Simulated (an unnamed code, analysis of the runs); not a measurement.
# A homologous series of junctions, from (SiH2)2 chain with amine ends, between Au (111) faces with adatoms, part 4 of 5

Aim: the decay constant of the conductance with molecular length.

unnamed code; DFT PBE, plane waves, PAW; relaxation of a junction, electrodes held but for their tips (the session's first sound run).

So far, conductance of the junction (G₀): step 3 (transmission between the leads, 86 atoms, molecule …) 0.0369; step 6 (89 atoms, molecule oligosilane 3, amine ends, units 3) 0.0153.

**8. Relaxing the junction, 92 atoms, molecule oligosilane 4, amine ends, units 4**

This step: DFT PBE, plane waves, PAW; relaxation of a junction, electrodes held but for their tips (unnamed code).

System of this step: (SiH2)4 chain with amine ends, between Au (111) faces with adatoms. The cell holds 92 atoms: 74 Au, 2 N, 4 Si and 12 H. Its edges and angles: a = 8.825 Å, b = 8.825 Å, c = 31.491 Å, α = 90.0°, β = 90.0°, γ = 60.0°. Electrodes: Au (111) 3x3 face with an adatom; the apex atoms were set 10.211 Å apart; the free molecule is N[SiH2][SiH2][SiH2][SiH2]N. Regions: lower lead, 37 atoms (37 Au); bridge, 18 atoms (2 N, 4 Si and 12 H); upper lead, 37 atoms (37 Au). The structure is stacked along c, and the current runs across the ab planes.

The bridge and the electrodes' tips relax, while 72 atoms stay at the lead's spacing, so that the ends still repeat as a lead.

File input.yaml:

```yaml
crystal:
  lattice:
    - [8.8246926292, 0.0, 0.0]
    - [4.4123463146, 7.6424079975, 0.0]
    - [0.0, 0.0, 31.490762036]
  atoms:
    - { symbol: Au, position: [0.722222222, 0.722222222, 0.0] }
    - { symbol: Au, position: [0.722222222, 0.055555556, 0.0] }
    - { symbol: Au, position: [0.722222222, 0.388888889, 0.0] }
    - { symbol: Au, position: [0.055555556, 0.722222222, 0.0] }
    - { symbol: Au, position: [0.055555556, 0.055555556, 0.0] }
    - { symbol: Au, position: [0.055555556, 0.388888889, 0.0] }
    - { symbol: Au, position: [0.388888889, 0.722222222, 0.0] }
    - { symbol: Au, position: [0.388888889, 0.055555556, 0.0] }
    - { symbol: Au, position: [0.388888889, 0.388888889, 0.0] }
    - { symbol: Au, position: [0.833333333, 0.833333333, 0.07626926] }
    - { symbol: Au, position: [0.833333333, 0.166666667, 0.07626926] }
    - { symbol: Au, position: [0.833333333, 0.5, 0.07626926] }
    - { symbol: Au, position: [0.166666667, 0.833333333, 0.07626926] }
    - { symbol: Au, position: [0.166666667, 0.166666667, 0.07626926] }
    - { symbol: Au, position: [0.166666667, 0.5, 0.07626926] }
    - { symbol: Au, position: [0.5, 0.833333333, 0.07626926] }
    - { symbol: Au, position: [0.5, 0.166666667, 0.07626926] }
    - { symbol: Au, position: [0.5, 0.5, 0.07626926] }
    - { symbol: Au, position: [0.944444444, 0.944444444, 0.15253852] }
    - { symbol: Au, position: [0.944444444, 0.277777778, 0.15253852] }
    - { symbol: Au, position: [0.944444444, 0.611111111, 0.15253852] }
    - { symbol: Au, position: [0.277777778, 0.944444444, 0.15253852] }
    - { symbol: Au, position: [0.277777778, 0.277777778, 0.15253852] }
    - { symbol: Au, position: [0.277777778, 0.611111111, 0.15253852] }
    - { symbol: Au, position: [0.611111111, 0.944444444, 0.15253852] }
    - { symbol: Au, position: [0.611111111, 0.277777778, 0.15253852] }
    - { symbol: Au, position: [0.611111111, 0.611111111, 0.15253852] }
    - { symbol: Au, position: [0.055555556, 0.055555556, 0.22880778] }
    - { symbol: Au, position: [0.055555556, 0.388888889, 0.22880778] }
    - { symbol: Au, position: [0.055555556, 0.722222222, 0.22880778] }
[... 7 lines left out ...]
    - { symbol: "N", position: [0.683721778, 0.486745571, 0.349475227] }
    - { symbol: Si, position: [0.571311151, 0.541535271, 0.396096835] }
    - { symbol: Si, position: [0.737041744, 0.538915273, 0.45299401] }
    - { symbol: Si, position: [0.555876325, 0.617281599, 0.510863178] }
    - { symbol: Si, position: [0.722583495, 0.615807728, 0.567116718] }
    - { symbol: "N", position: [0.61400659, 0.671134123, 0.614282527] }
    - { symbol: H, position: [0.728803394, 0.569986762, 0.342791835] }
    - { symbol: H, position: [0.790257536, 0.364647647, 0.351132682] }
    - { symbol: H, position: [0.512452777, 0.413064749, 0.40266974] }
    - { symbol: H, position: [0.41942702, 0.71907471, 0.390057174] }
    - { symbol: H, position: [0.800512107, 0.664921145, 0.445807019] }
    - { symbol: H, position: [0.893423672, 0.361544511, 0.458394793] }
    - { symbol: H, position: [0.401080082, 0.795344681, 0.504794013] }
    - { symbol: H, position: [0.492138436, 0.491121253, 0.517238677] }
    - { symbol: H, position: [0.878747494, 0.441322141, 0.573392487] }
    - { symbol: H, position: [0.779913757, 0.745612663, 0.560797545] }
    - { symbol: H, position: [0.698277955, 0.658165624, 0.637937616] }
    - { symbol: H, position: [0.519784265, 0.799743167, 0.614159157] }
[... 29 lines left out ...]
    - { symbol: Au, position: [0.611111111, 0.944444444, 0.92373074] }
    - { symbol: Au, position: [0.611111111, 0.277777778, 0.92373074] }
    - { symbol: Au, position: [0.944444444, 0.611111111, 0.92373074] }
    - { symbol: Au, position: [0.944444444, 0.944444444, 0.92373074] }
    - { symbol: Au, position: [0.944444444, 0.277777778, 0.92373074] }
    - { symbol: Au, position: [0.277777778, 0.611111111, 0.92373074] }
    - { symbol: Au, position: [0.277777778, 0.944444444, 0.92373074] }
    - { symbol: Au, position: [0.277777778, 0.277777778, 0.92373074] }
kpoints:
  mp_grid: { grid: [2, 2, 1] }
scf:
  occupations: { method: fermi_dirac, width: 0.1 }
hamiltonian:
  xc: pbe
relax:
  constraints:
    - { sites: [0, 1, 2, 3, 4, 5, 6, 7, 8, 9, 10, 11, 12, 13, 14, 15, 16, 17, 18, 19, 20, 21, 22, 23, 24, 25, 26, 27, 28, 29, 30, 31, 32, 33, 34, 35, 56, 57, 58, 59, 60, 61, 62, 63, 64, 65, 66, 67, 68, 69, 70, 71, 72, 73, 74, 75, 76, 77, 78, 79, 80, 81, 82, 83, 84, 85, 86, 87, 88, 89, 90, 91] }
  f_tol: 0.05
  max_steps: 35
```

The run is started by

```bash
dft run input.yaml --threads 16 --pin off --max-ram 61440MiB --backend cuda --events-out ev --progress --plain --runs-dir out
```

Numbers of over 12 decimals in the logs are rounded to 6 here.

The program printed:

```text
[...]
Crystal: 92 atoms, lattice volume = 2123.797 Å³
Basis set: ecut = 420 eV, 41535 PW (Γ), exchange–correlation on 120×120×432 points (8 copies of the dense FFT grid, shifted against one another)
Bands: 867, of which v1, the nominal top of the filled ones, is band 722 counted from 1 (721 counted from 0)
Symmetry: 1 space group operations
[...]
k-points: 4
[...]
- { symbol: H, position: [0.319168, 0.792561, 0.586815] }
    - { symbol: H, position: [0.319050, 0.647530, 0.553544] }
    - { symbol: Au, position: [0.506685, 0.484790, 0.626505] }
    - { symbol: Au, position: [0.277777778, 0.277778, 0.694923] }
    - { symbol: Au, position: [0.277777778, 0.611111, 0.694923] }
[...]
- { symbol: Au, position: [0.944444, 0.277778, 0.923731] }
    - { symbol: Au, position: [0.277777778, 0.611111, 0.923731] }
    - { symbol: Au, position: [0.277778, 0.944444, 0.923731] }
    - { symbol: Au, position: [0.277777778, 0.277778, 0.923731] }
[key lines of the parts left out:]
SCF converged after 3 iterations
```

Wall time 59 s (1 × NVIDIA GB200 with 16 threads of Arm Neoverse V2, shared host); peak memory 2 GiB; 2.9 min of CPU time.

Relaxation path (22 of 34):

| step | energy less that of the first step (eV) | largest force component (eV/Å) |
| --- | --- | --- |
| 1 | 0.0000 | 1.5924 |
| 3 | -0.7952 | 0.3367 |
| 4 | -0.9191 | 0.3522 |
| 6 | -1.0135 | 0.1680 |
| 7 | -1.0493 | 0.3182 |
| 9 | -1.1181 | 0.1586 |
| 10 | -1.1541 | 0.1763 |
| 12 | -1.2266 | 0.3099 |
| 14 | -1.2887 | 0.2978 |
| 15 | -1.3162 | 0.2702 |
| 17 | -1.3622 | 0.2523 |
| 18 | -1.3835 | 0.2946 |
| 20 | -1.4253 | 0.2143 |
| 21 | -1.4473 | 0.2078 |
| 23 | -1.4850 | 0.2265 |
| 25 | -1.5204 | 0.2703 |
| 26 | -1.5359 | 0.3402 |
| 28 | -1.5657 | 0.2811 |
| 29 | -1.5830 | 0.2527 |
| 31 | -1.6006 | 0.2375 |
| 32 | -1.6055 | 0.1695 |
| 34 | -1.6130 | 0.0212 |

The atoms that moved most (Å):

| atom | dx | dy | dz | length |
| --- | --- | --- | --- | --- |
| H50 | -0.024 | -3.881 | 0.412 | 3.903 |
| H51 | 2.716 | -1.669 | 1.052 | 3.357 |
| H54 | -2.753 | 1.027 | -1.610 | 3.350 |
| H55 | -2.443 | -1.163 | -1.909 | 3.311 |
| H53 | -2.080 | 0.315 | -1.699 | 2.705 |
| N43 | -1.883 | 0.047 | -1.355 | 2.321 |
| H52 | -0.595 | 2.142 | 0.051 | 2.224 |
| Si41 | 0.735 | -1.852 | 0.313 | 2.017 |

The largest force component on a free atom ends at 0.021 eV/Å, under the limit of 0.05. The apex atoms end 10.37 Å apart, and their nearest bridge atoms lie at 2.29 Å (Au–N) and 2.28 Å (Au–N).

**9. Transmission, 92 atoms, molecule oligosilane 4, amine ends, units 4**

This step: DFT PBE, plane waves, PAW; transmission of a junction between electrodes (unnamed code).

The transmission is computed for this geometry in the same way.

Changes to input.yaml since step 8:

```diff
@@ -37,20 +37,20 @@
 [... 7 lines left out ...]
-    - { symbol: "N", position: [0.683721778, 0.486745571, 0.349475227] }
-    - { symbol: Si, position: [0.571311151, 0.541535271, 0.396096835] }
-    - { symbol: Si, position: [0.737041744, 0.538915273, 0.45299401] }
-    - { symbol: Si, position: [0.555876325, 0.617281599, 0.510863178] }
-    - { symbol: Si, position: [0.722583495, 0.615807728, 0.567116718] }
-    - { symbol: "N", position: [0.61400659, 0.671134123, 0.614282527] }
-    - { symbol: H, position: [0.728803394, 0.569986762, 0.342791835] }
-    - { symbol: H, position: [0.790257536, 0.364647647, 0.351132682] }
-    - { symbol: H, position: [0.512452777, 0.413064749, 0.40266974] }
-    - { symbol: H, position: [0.41942702, 0.71907471, 0.390057174] }
-    - { symbol: H, position: [0.800512107, 0.664921145, 0.445807019] }
-    - { symbol: H, position: [0.893423672, 0.361544511, 0.458394793] }
-    - { symbol: H, position: [0.401080082, 0.795344681, 0.504794013] }
-    - { symbol: H, position: [0.492138436, 0.491121253, 0.517238677] }
-    - { symbol: H, position: [0.878747494, 0.441322141, 0.573392487] }
-    - { symbol: H, position: [0.779913757, 0.745612663, 0.560797545] }
-    - { symbol: H, position: [0.698277955, 0.658165624, 0.637937616] }
-    - { symbol: H, position: [0.519784265, 0.799743167, 0.614159157] }
+    - { symbol: "N", position: [0.6453057329, 0.5224951557, 0.3528504873] }
+    - { symbol: Si, position: [0.626639837, 0.4474457767, 0.4043153644] }
+    - { symbol: Si, position: [0.8551153099, 0.3910640041, 0.4518830166] }
+    - { symbol: Si, position: [0.7603581193, 0.3750086105, 0.5208042441] }
+    - { symbol: Si, position: [0.5816744938, 0.6645519594, 0.544203039] }
+    - { symbol: "N", position: [0.3975051443, 0.6773315608, 0.5712417015] }
+    - { symbol: H, position: [0.608105973, 0.6524650694, 0.3520153318] }
+    - { symbol: H, position: [0.7681570278, 0.4565679135, 0.3399131114] }
+    - { symbol: H, position: [0.6188636266, 0.2837687888, 0.3983258352] }
+    - { symbol: H, position: [0.4551670668, 0.5878245679, 0.4211997259] }
+    - { symbol: H, position: [0.8962963098, 0.5364602206, 0.4500034663] }
+    - { symbol: H, position: [1.0163138507, 0.2253816589, 0.4390075023] }
+    - { symbol: H, position: [0.6522435019, 0.2875420776, 0.5178812687] }
+    - { symbol: H, position: [0.9091244693, 0.2727645666, 0.5506377606] }
+    - { symbol: H, position: [0.6711527716, 0.721573335, 0.575027841] }
+    - { symbol: H, position: [0.5235523389, 0.7868415237, 0.506838826] }
+    - { symbol: H, position: [0.3191680804, 0.7925608978, 0.5868151129] }
+    - { symbol: H, position: [0.3190498697, 0.6475296891, 0.5535438316] }
 [... 29 lines left out ...]
@@ -65,3 +65,3 @@
 kpoints:
-  mp_grid: { grid: [2, 2, 1] }
+  mp_grid: { grid: [4, 4, 1] }
 scf:
@@ -70,6 +70,7 @@
   xc: pbe
-relax:
-  constraints:
-    - { sites: [0, 1, 2, 3, 4, 5, 6, 7, 8, 9, 10, 11, 12, 13, 14, 15, 16, 17, 18, 19, 20, 21, 22, 23, 24, 25, 26, 27, 28, 29, 30, 31, 32, 33, 34, 35, 56, 57, 58, 59, 60, 61, 62, 63, 64, 65, 66, 67, 68, 69, 70, 71, 72, 73, 74, 75, 76, 77, 78, 79, 80, 81, 82, 83, 84, 85, 86, 87, 88, 89, 90, 91] }
-  f_tol: 0.05
-  max_steps: 35
+output:
+  transmission: { leads: [[83, 0]], e_range: [-0.7, 0.7], de: 0.035, kmesh: [4, 4] }
+  dos: { projected: true, e_range: [-5, 4] }
+  write_potential: true
+  write_density: true
+  volumetric_format: npy
```

Atom lines that are left out differ too.

The program printed:

```text
[...]
Crystal: 92 atoms, lattice volume = 2123.797 Å³
Basis set: ecut = 420 eV, 41535 PW (Γ)
Bands: 867, of which v1, the nominal top of the filled ones, is band 722 counted from 1 (721 counted from 0)
Symmetry: 1 space group operations
[...]
k-points: 10 of 16 (time reversal used)
[...]
transmission: 441 of 490 steps passed
[...]
SCF converged after 9 iterations
[...]
--- Transmission ---
  basis      : 595 plane waves across, 49 finite elements along
  points     : 10, standing for a mesh of 4 x 4
  on the GPU : 10 of these points
[...]
filled         : 0.5 meV over the level at which it is neutral
    channels       : 7.687500e0 a spin
[...]
junction   : crystal 0 to crystal 0, -0.50 to 28.59 Å
    transmission   : 3.520765e-3 a spin
[...]
resistance     : 2.4408e0 Ω µm² beyond half of each lead's own
```

Run time: 3.1 min. Hardware: 1 × NVIDIA GB200 with 16 threads; peak memory 18 GiB; 22 min of CPU time.

The conductance is 0.00356 G₀. The conductance is 0.23 times that of the last run that gave one. This chain holds gauche bonds, so it is not the stretched conformer. The lead's Hamiltonian steps by 27.2 meV, which the program calls too much for a lead. The largest term of the program's error estimate is 78 %, from the k-mesh.

**10. Landauer integrals, 92 atoms**

This step: Landauer integrals over the computed T(E), interpolated linearly between its energies (analysis of the runs above).

T(E) held rigid; rough near sharp steps of T(E). Conductance at 300 K against shift of the leads' level:

| shift of the leads' level (eV) | conductance at 300 K (G₀) |
| --- | --- |
| -0.350 | 0.00205 |
| -0.300 | 0.00215 |
| -0.250 | 0.00229 |
| -0.200 | 0.00246 |
| -0.150 | 0.00267 |
| -0.100 | 0.00291 |
| -0.050 | 0.00320 |
| 0.000 | 0.00358 |
| 0.050 | 0.00409 |
| 0.100 | 0.00484 |
| 0.150 | 0.00613 |
| 0.200 | 0.00744 |
| 0.250 | 0.00619 |
| 0.300 | 0.00417 |
| 0.350 | 0.00337 |

The thermopower is -18.2 μV/K. The Lorenz ratio is 1.04, where the Wiedemann-Franz law gives 1. These values rest on a semilocal level alignment and on the mesh across the current. Moving the level by up to 0.1 eV either way gives -29 to -14 μV/K.

[end of part 4 of 5]

[Logs are printed without paths, hosts, clocks, repeated set-up lines and the standing remarks that a program may print on its own settings, such as how far it seeks lower states.]

[Hosts, paths, dates, database ids (printed as entryN), source tags and the programs' standing remarks are cut or masked in the printed files.]
